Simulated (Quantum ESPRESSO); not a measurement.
# KTaO3, cubic perovskite type, strained in the (001) plane: a series in biaxial strain in the plane, part 4 of 6

What law, if any, do the results for KTaO3, cubic perovskite type, strained in the (001) plane follow against biaxial strain in the plane?

Quantum ESPRESSO 7.5; plane-wave DFT, PBE, JTH PAW pseudopotentials.

So far. Step 2 (Variable-cell relaxation of the reference):  The last row is no step: it is a fresh SCF in the final cell with a new plane-wave basis, +1 meV from the row before. Step 3 (Relaxing cell and ions, -4 %):  The last row is no step: it is a fresh SCF in the final cell with a new plane-wave basis, -3 meV from the row before.

## Step 6: Variable-cell relaxation, -3 %

Contents of m1.relax.in:

```
&control
  prefix = 'm1.relax'
  outdir = './out'
  pseudo_dir = './pseudo'
  nstep = 40
  forc_conv_thr = 0.001
  calculation = 'vc-relax'
/
&system
  ibrav = 0
  nat = 5
  ntyp = 3
  ecutwfc = 56
  ecutrho = 448
  occupations = 'fixed'
/
&electrons
  conv_thr = 1e-10
  mixing_beta = 0.6
  electron_maxstep = 120
/
&ions
/
&cell
  cell_dofree = 'z'
  press_conv_thr = 0.3
/
ATOMIC_SPECIES
  K   39.0983  K.GGA_PBE-JTH.UPF
  O   15.9990  O.GGA_PBE-JTH.UPF
  Ta  180.9479  Ta.GGA_PBE-JTH.UPF
CELL_PARAMETERS angstrom
  3.89907232139000 0.00000000000000 0.00000000000000
  0.00000000000000 3.89907232139000 0.00000000000000
  0.00000000000000 0.00000000000000 4.01966218700000
ATOMIC_POSITIONS crystal
  K   0.000000000000 0.000000000000 0.000000000000
  O   0.500000000000 0.500000000000 0.000000000000
  Ta  0.500000000000 0.500000000000 0.500000000000
  O   0.500000000000 0.000000000000 0.500000000000
  O   0.000000000000 0.500000000000 0.500000000000
K_POINTS automatic
  6 6 6 0 0 0
```

On the command line:

```
$ OMP_NUM_THREADS=1 mpirun -n 4 pw.x -nk 4 -in m1.relax.in > m1.relax.out
```

Output:

```text
[banner, memory and clock lines left out]
Program PWSCF v.7.5 starts
[...]
Message from routine setup:
[...]
number of electrons       =        40.00
     number of Kohn-Sham states=           20
     kinetic-energy cutoff     =      56.0000  Ry
     charge density cutoff     =     448.0000  Ry
[...]
number of k points=    40
[...]
Dense  grid:    66055 G-vectors     FFT dimensions: (  50,  50,  54)
[...]
Starting wfcs are   55 randomized atomic wfcs
[...]
estimated scf accuracy    <       1.76966780 Ry
[...]
estimated scf accuracy    <       2.03651962 Ry
[...]
estimated scf accuracy    <       0.01975167 Ry
[...]
estimated scf accuracy    <       0.02234941 Ry
[...]
estimated scf accuracy    <       0.00282319 Ry
[...]
estimated scf accuracy    <       0.00559371 Ry
[...]
estimated scf accuracy    <       0.00013797 Ry
[...]
estimated scf accuracy    <       0.00002551 Ry
[...]
estimated scf accuracy    <       0.00000388 Ry
[...]
estimated scf accuracy    <       0.00000079 Ry
[...]
estimated scf accuracy    <       0.00000075 Ry
[...]
estimated scf accuracy    <       0.00000041 Ry
[...]
estimated scf accuracy    <       0.00000001 Ry
[...]
estimated scf accuracy    <          9.1E-09 Ry
[...]
estimated scf accuracy    <          2.7E-10 Ry
[...]
estimated scf accuracy    <          5.4E-10 Ry
[...]
highest occupied level (ev):     9.2658
!    total energy              =    -965.68119437 Ry
[...]
estimated scf accuracy    <          7.0E-11 Ry
[...]
one-electron contribution =     -62.77878938 Ry
     hartree contribution      =      57.58216084 Ry
     xc contribution           =     -57.24396748 Ry
     ewald contribution        =    -209.91697845 Ry
[...]
convergence has been achieved in  17 iterations
[...]
Total force =     0.000000     Total SCF correction =     0.000000
[...]
estimated scf accuracy    <       0.00011067 Ry
[...]
estimated scf accuracy    <       0.00005629 Ry
[...]
estimated scf accuracy    <       0.00000233 Ry
[...]
estimated scf accuracy    <       0.00000125 Ry
[...]
estimated scf accuracy    <       0.00000039 Ry
[...]
estimated scf accuracy    <       0.00000013 Ry
[...]
estimated scf accuracy    <       0.00000001 Ry
[...]
estimated scf accuracy    <          1.0E-08 Ry
[...]
estimated scf accuracy    <          2.2E-09 Ry
[...]
estimated scf accuracy    <          2.1E-10 Ry
[...]
highest occupied level (ev):     9.1507
!    total energy              =    -965.68195369 Ry
[...]
estimated scf accuracy    <          1.8E-11 Ry
[...]
one-electron contribution =     -63.70611763 Ry
     hartree contribution      =      57.84815856 Ry
     xc contribution           =     -57.21522927 Ry
     ewald contribution        =    -209.28616724 Ry
[...]
convergence has been achieved in  11 iterations
[...]
Total force =     0.000000     Total SCF correction =     0.000000
[...]
estimated scf accuracy    <       0.00001453 Ry
[...]
estimated scf accuracy    <       0.00001224 Ry
[...]
estimated scf accuracy    <       0.00000036 Ry
[...]
estimated scf accuracy    <       0.00000018 Ry
[...]
estimated scf accuracy    <       0.00000004 Ry
[...]
estimated scf accuracy    <       0.00000005 Ry
[...]
estimated scf accuracy    <          8.7E-09 Ry
[...]
estimated scf accuracy    <          2.6E-09 Ry
[...]
estimated scf accuracy    <          7.1E-11 Ry
[...]
estimated scf accuracy    <          1.8E-11 Ry
[...]
estimated scf accuracy    <          6.6E-12 Ry
[...]
highest occupied level (ev):     9.1119
!    total energy              =    -965.68201006 Ry
[...]
estimated scf accuracy    <          8.7E-13 Ry
[...]
one-electron contribution =     -64.02482293 Ry
     hartree contribution      =      57.94054586 Ry
     xc contribution           =     -57.20561512 Ry
     ewald contribution        =    -209.06983575 Ry
[...]
convergence has been achieved in  12 iterations
[...]
Total force =     0.000000     Total SCF correction =     0.000000
[...]
estimated scf accuracy    <       0.00000006 Ry
[...]
estimated scf accuracy    <       0.00000005 Ry
[...]
estimated scf accuracy    <          1.5E-09 Ry
[...]
estimated scf accuracy    <          7.7E-10 Ry
[...]
estimated scf accuracy    <          1.7E-10 Ry
[...]
estimated scf accuracy    <          1.9E-10 Ry
[...]
estimated scf accuracy    <          3.0E-11 Ry
[...]
estimated scf accuracy    <          7.9E-12 Ry
[...]
highest occupied level (ev):     9.1094
!    total energy              =    -965.68201028 Ry
[...]
estimated scf accuracy    <          9.0E-13 Ry
[...]
one-electron contribution =     -64.04542087 Ry
     hartree contribution      =      57.94653035 Ry
     xc contribution           =     -57.20499785 Ry
     ewald contribution        =    -209.05586079 Ry
[...]
convergence has been achieved in   9 iterations
[...]
Total force =     0.000000     Total SCF correction =     0.000000
[...]
number of electrons       =        40.00
     number of Kohn-Sham states=           20
     kinetic-energy cutoff     =      56.0000  Ry
     charge density cutoff     =     448.0000  Ry
[...]
number of k points=    40
[...]
Dense  grid:    66807 G-vectors     FFT dimensions: (  50,  50,  54)
[...]
Starting wfcs are   55 randomized atomic wfcs
[...]
estimated scf accuracy    <       1.64613870 Ry
[...]
estimated scf accuracy    <       1.67616646 Ry
[...]
estimated scf accuracy    <       0.01834155 Ry
[...]
estimated scf accuracy    <       0.03620469 Ry
[...]
estimated scf accuracy    <       0.00755400 Ry
[...]
estimated scf accuracy    <       0.00427185 Ry
[...]
estimated scf accuracy    <       0.00015654 Ry
[...]
estimated scf accuracy    <       0.00033329 Ry
[...]
estimated scf accuracy    <       0.00025655 Ry
[...]
estimated scf accuracy    <       0.00000377 Ry
[...]
estimated scf accuracy    <       0.00000030 Ry
[...]
estimated scf accuracy    <       0.00000014 Ry
[...]
estimated scf accuracy    <       0.00000451 Ry
[...]
estimated scf accuracy    <       0.00000129 Ry
[...]
estimated scf accuracy    <       0.00000081 Ry
[...]
estimated scf accuracy    <       0.00000014 Ry
[...]
estimated scf accuracy    <       0.00000002 Ry
[...]
estimated scf accuracy    <       0.00000002 Ry
[...]
estimated scf accuracy    <          4.1E-10 Ry
[...]
estimated scf accuracy    <          3.0E-09 Ry
[...]
estimated scf accuracy    <          3.3E-09 Ry
[...]
estimated scf accuracy    <          8.6E-11 Ry
[...]
estimated scf accuracy    <          5.6E-11 Ry
[...]
estimated scf accuracy    <          1.6E-09 Ry
[...]
estimated scf accuracy    <          3.1E-11 Ry
[...]
estimated scf accuracy    <          5.3E-12 Ry
[...]
highest occupied level (ev):     9.1095
!    total energy              =    -965.68217204 Ry
[...]
estimated scf accuracy    <          2.4E-13 Ry
[...]
one-electron contribution =     -64.04561591 Ry
     hartree contribution      =      57.94661381 Ry
     xc contribution           =     -57.20505091 Ry
     ewald contribution        =    -209.05586079 Ry
[...]
convergence has been achieved in  27 iterations
[...]
Total force =     0.000000     Total SCF correction =     0.000000
[...]
```

The job ended after 81 s (4 MPI ranks of Intel Xeon Platinum 8559C (Emerald Rapids), shared host; peak memory 0.69 GiB; 5.4 min of CPU time).

Relaxation path:

```tsv
step	energy less that of the first step (eV)	largest force (eV/Å)	volume (Å³)
1	0.0000	0.0000	61.11
2	-0.0103	0.0000	61.64
3	-0.0111	0.0000	61.82
4	-0.0111	0.0000	61.83
5	-0.0133	0.0000	61.83
```

```tsv
conventional cell, symmetrised	before	after	change
a (Å)	3.899	3.899	-0.0 %
b (Å)	3.899	3.899	-0.0 %
c (Å)	4.020	4.067	+1.2 %
volume (Å³/atom)	12.22	12.37	+1.2 %
```

Final coordinates:

```xyz
5
Lattice="3.8991 0.0000 0.0000 0.0000 3.8991 0.0000 0.0000 0.0000 4.0669" Properties=species:S:1:pos:R:3 pbc="T T T"
K     0.0000    0.0000    0.0000
O     1.9495    1.9495    0.0000
Ta    1.9495    1.9495    2.0334
O     1.9495    0.0000    2.0334
O     0.0000    1.9495    2.0334
```

 The last row is no step: it is a fresh SCF in the final cell with a new plane-wave basis, -2 meV from the row before.

This step gave:

- free energy: -13138.7753 eV
- valence top, on the run's zero: 9.110 eV

## Step 7: Self-consistent run, -3 %

Contents of m1.scf.in:

```
&control
  prefix = 'm1.scf'
  outdir = './out'
  pseudo_dir = './pseudo'
  calculation = 'scf'
  tprnfor = .true.
/
&system
  ibrav = 0
  nat = 5
  ntyp = 3
  ecutwfc = 45
  ecutrho = 360
  occupations = 'fixed'
  nbnd = 24
/
&electrons
  conv_thr = 1e-09
  mixing_beta = 0.6
  electron_maxstep = 120
/
ATOMIC_SPECIES
  K   39.0983  K.GGA_PBE-JTH.UPF
  O   15.9990  O.GGA_PBE-JTH.UPF
  Ta  180.9479  Ta.GGA_PBE-JTH.UPF
CELL_PARAMETERS angstrom
  3.89907232100000 0.00000000000000 0.00000000000000
  0.00000000000000 3.89907232100000 0.00000000000000
  0.00000000000000 0.00000000000000 4.06686753000000
ATOMIC_POSITIONS crystal
  K   0.000000000000 0.000000000000 0.000000000000
  O   0.500000000000 0.500000000000 0.000000000000
  Ta  0.500000000000 0.500000000000 0.500000000000
  O   0.500000000000 0.000000000000 0.500000000000
  O   0.000000000000 0.500000000000 0.500000000000
K_POINTS automatic
  6 6 6 0 0 0
```

On the command line:

```
$ OMP_NUM_THREADS=1 mpirun -n 4 pw.x -nk 4 -in m1.scf.in > m1.scf.out
```

Output:

```text
[banner, memory and clock lines left out]
Program PWSCF v.7.5 starts
[...]
Message from routine setup:
[...]
number of electrons       =        40.00
     number of Kohn-Sham states=           24
     kinetic-energy cutoff     =      45.0000  Ry
     charge density cutoff     =     360.0000  Ry
[...]
number of k points=    40
[...]
Dense  grid:    48091 G-vectors     FFT dimensions: (  45,  45,  48)
[...]
Starting wfcs are   55 randomized atomic wfcs
[...]
estimated scf accuracy    <       1.76638692 Ry
[...]
estimated scf accuracy    <       2.70758450 Ry
[...]
estimated scf accuracy    <       0.05341608 Ry
[...]
estimated scf accuracy    <       0.02439147 Ry
[...]
estimated scf accuracy    <       0.00505573 Ry
[...]
estimated scf accuracy    <       0.00265103 Ry
[...]
estimated scf accuracy    <       0.00075721 Ry
[...]
estimated scf accuracy    <       0.00000400 Ry
[...]
estimated scf accuracy    <       0.00000308 Ry
[...]
estimated scf accuracy    <       0.00000439 Ry
[...]
estimated scf accuracy    <       0.00000016 Ry
[...]
highest occupied, lowest unoccupied level (ev):     9.1105   11.2994
!    total energy              =    -965.67823743 Ry
[...]
estimated scf accuracy    <          4.0E-10 Ry
[...]
one-electron contribution =     -64.04110435 Ry
     hartree contribution      =      57.94507491 Ry
     xc contribution           =     -57.20353666 Ry
     ewald contribution        =    -209.05586080 Ry
[...]
convergence has been achieved in  12 iterations
[...]
Total force =     0.000000     Total SCF correction =     0.000000
[...]
```

Wall time 11 s (4 MPI ranks); peak memory 0.47 GiB; 44 s of CPU time.

This step gave:

```
free energy                          : -13138.7218 eV
valence top, on the run's zero       : 9.111 eV
conduction bottom, on the run's zero : 11.30 eV
gap by band count                    : 2.189 eV
```

## Step 8: Complex bands with pwcond.x, -3 %

Contents of m1.cbs.in:

```
&inputcond
  outdir = './out'
  prefixl = 'm1.scf'
  band_file = 'm1.cbs'
  ikind = 0
  ewind = 4.0
  epsproj = 1e-05
  nz1 = 7
  energy0 = 4.5
  denergy = -0.1
/
3
  0.00000000 0.00000000 1.00000000
  0.50000000 0.00000000 1.00000000
  0.50000000 0.50000000 1.00000000
56
```

On the command line:

```
$ OMP_NUM_THREADS=1 mpirun -n 4 pwcond.x -in m1.cbs.in > m1.cbs.out
```

Output:

```text
[banner, memory and clock lines left out]
Program PWCOND v.7.5 starts
[citation notice left out]

[...]
./out/m1.scf.save/
     file K.GGA_PBE-JTH.UPF: wavefunction(s)  3S 4S 3P 4P 0D renormalized
     file O.GGA_PBE-JTH.UPF: wavefunction(s)  0S 2P 0P renormalized
     file Ta.GGA_PBE-JTH.UPF: wavefunction(s)  5S 6S 5P 6P 5D 0D renormalized

     IMPORTANT: XC functional enforced from input :
     Exchange-correlation= PBE
                           (   1   4   3   4   0   0   0)
     Any further DFT definition will be discarded
[...]
Right moving states:
   k1(2pi/a)   k2(2pi/a)   E-Ef (eV)
   0.1475797  -0.0000000  -0.9000000
   0.1475797  -0.0000000  -0.9000000
 Left moving states:
   k1(2pi/a)   k2(2pi/a)   E-Ef (eV)
  -0.1475797  -0.0000000  -0.9000000
  -0.1475797  -0.0000000  -0.9000000

---  E-Ef =   -1.0000000  k =    0.5000000   0.5000000
---  ie =         56  ik =          3
 Nchannels of the left tip =            2
 Right moving states:
   k1(2pi/a)   k2(2pi/a)   E-Ef (eV)
   0.1168941  -0.0000000  -1.0000000
   0.1168941  -0.0000000  -1.0000000
 Left moving states:
   k1(2pi/a)   k2(2pi/a)   E-Ef (eV)
  -0.1168941  -0.0000000  -1.0000000
  -0.1168941  -0.0000000  -1.0000000

[...]
```

Run time: 2 min. Hardware: 4 MPI ranks; peak memory 0.34 GiB; 8.2 min of CPU time.

K across = (0, 0) in the cell's reciprocal vectors; values within 0.0025 1/Å of each other count once, columns are sorted by size at each energy, a dash where no further value was kept. Im kz of the slowest decaying states against energy, zero at the highest filled level of the SCF mesh:

```tsv
energy (eV)	decay 1 (Å⁻¹)	decay 2 (Å⁻¹)	decay 3 (Å⁻¹)
-1.00	0.132	0.365	0.452
-0.90	0.252	0.409	0.518
-0.70	0.474	0.502	0.54
-0.60	0.063	0.499	0.55
-0.40	0.122	0.155	0.54
-0.30	0.141	0.181	0.556
-0.10	0.169	0.214	0.584
0.00	0.181	0.224	0.594
0.20	0.2	0.239	0.604
0.30	0.209	0.243	0.609
0.50	0.223	0.248	0.617
0.60	0.229	0.249	0.62
0.80	0.24	0.246	0.626
0.90	0.243	0.628	0.663
1.10	0.234	0.253	0.631
1.20	0.228	0.257	0.633
1.40	0.212	0.263	0.635
1.50	0.202	0.266	0.635
1.70	0.176	0.27	0.635
1.80	0.16	0.272	0.635
2.00	0.115	0.275	0.573
2.10	0.08	0.277	0.469
2.30	0.278	0.63	0.688
2.40	0.182	0.279	0.629
2.60	0.28	0.508	0.624
2.70	0.28	0.576	0.622
2.90	0.279	0.617	0.665
3.00	0.278	0.614	0.68
3.20	0.277	0.607	0.676
3.30	0.275	0.603	0.673
3.50	0.273	0.595	0.668
3.60	0.271	0.59	0.664
3.80	0.266	0.58	0.658
3.90	0.264	0.575	0.654
4.10	0.258	0.564	0.646
4.20	0.255	0.558	0.641
4.40	0.248	0.545	0.632
4.50	0.244	0.538	0.626
```

(Continued in part 5 of 6.)

[Logs are printed without paths, hosts, clocks, repeated set-up lines and the standing remarks that a program may print on its own settings, such as how far it seeks lower states.]

[Hosts, paths, dates, database ids (printed as entryN), source tags and the programs' standing remarks are cut or masked in the printed files.]

[Maps of the electrostatic potential energy from the unnamed code leave out the sawtooth potential of an applied field or a dipole correction, so their vacuum need not be flat; planar profiles and work functions include it.]
